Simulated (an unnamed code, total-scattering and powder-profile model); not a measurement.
**Reading a pair distribution function**

The sample is crystalline InMoS4. G(r) = 4πr[ρ(r) − ρ₀] is calculated in real space: each pair gives a Gaussian of variance (Ui + Uj)(1 − δ₂/r² + Qbroad²r²) and weight bi bj/⟨b⟩², damped by exp(−(Qdamp r)²/2) and cut at Qmax. Settings: X-ray weights (bi = Z), Uiso In 0.0074, Mo 0.0063, S 0.0091 Å², Qmax 30 Å⁻¹, Qdamp 0.03 Å⁻¹, Qbroad 0.017 Å⁻¹, δ₂ 1 Å², r up to 20.0 Å.

```csv
r (Å),G (Å⁻²)
0.90,-0.51
1.10,-0.62
1.20,-0.68
1.40,-0.80
1.50,-0.85
1.70,-0.96
1.80,-1.02
2.00,-1.13
2.20,-0.69
2.30,0.75
2.50,2.74
2.60,1.47
2.80,-0.47
3.00,-1.48
3.10,-1.56
3.30,-1.08
3.40,-0.75
3.60,0.63
3.70,1.12
3.90,-1.33
4.10,-2.12
4.20,-1.63
4.40,1.86
4.50,3.76
4.70,3.46
4.80,1.09
5.00,-2.19
5.20,-0.33
5.30,0.54
5.50,-1.48
5.60,-1.02
5.80,2.04
6.00,2.35
6.10,0.35
6.30,-1.96
6.40,-1.98
6.60,-2.67
6.70,-2.19
6.90,3.18
7.10,3.57
7.20,0.64
7.40,1.90
7.50,1.35
7.70,-1.68
7.90,-2.73
8.00,-3.30
8.20,-2.39
8.30,-2.05
8.50,-1.02
8.60,0.75
8.80,-0.21
9.00,1.60
9.10,2.08
9.30,1.18
9.40,4.29
9.60,3.60
9.70,0.70
9.90,-1.65
10.10,-1.15
10.20,-1.30
10.40,-1.51
10.50,-1.38
10.70,-1.65
10.90,1.70
11.00,3.48
11.20,1.40
11.30,-0.38
11.50,-0.36
11.60,0.08
11.80,-0.50
```

Q: Which pairs make the first peaks, at what distances and how many?

| maximum (Å) | G (Å⁻²) | heaviest pairs near it |
| --- | --- | --- |
| 2.46 | 2.9 | In–S 2.544 Å, 4 per In on average; Mo–S 2.387 to 2.424 Å, 6 per Mo on average |
| 3.68 | 1.1 | In–In 3.679 Å, 2 per In on average; S–S 3.679 to 3.761 Å, 6 per S on average; Mo–Mo 3.679 Å, 2 per Mo on average |

Weights bi bj/⟨b⟩² an atom pair: In–In 3.60, In–Mo 3.08, In–S 1.17, Mo–Mo 2.64, Mo–S 1.01, S–S 0.38.

Further pairs under 3.3 Å, not among the heaviest above: In–S 2.770 Å, 2 per In; S–S 3.156 Å, 0.5 per S.

Some elements scatter nearly alike (In and Mo), so their split among the neighbours comes from the model, not from G(r).

Below the shortest distance G follows −4πρ₀r with ρ₀ = 0.0452 Å⁻³, a slope of -0.568 Å⁻³. The cut at Qmax adds ripples of period 2π/Qmax = 0.21 Å.

The structure:

Space group Cmmm (no. 65), a = 8.2898 Å, b = 8.6969 Å, c = 3.6794 Å.

```
site  atom       x       y    z
  2b    In     1/2       0    0
  2d    Mo       0       0  1/2
  4i     S     1/2  0.3186    0
  4h     S  0.7120       0  1/2
```

The structure is made up (other elements in a known structure type) and was relaxed with DFT (PBE) in that symmetry; it need not be stable.

The run (unnamed code, cell relaxation, PBE, InMoS4, 6 atoms, k-mesh 5×5×8, cutoff 420 eV) took 20 s on 4 threads of Intel Xeon Platinum 8488C (Sapphire Rapids), shared host.

[Logs are printed without paths, hosts, clocks, repeated set-up lines and the standing remarks that a program may print on its own settings, such as how far it seeks lower states.]

[A formula made up here can match a known compound.]
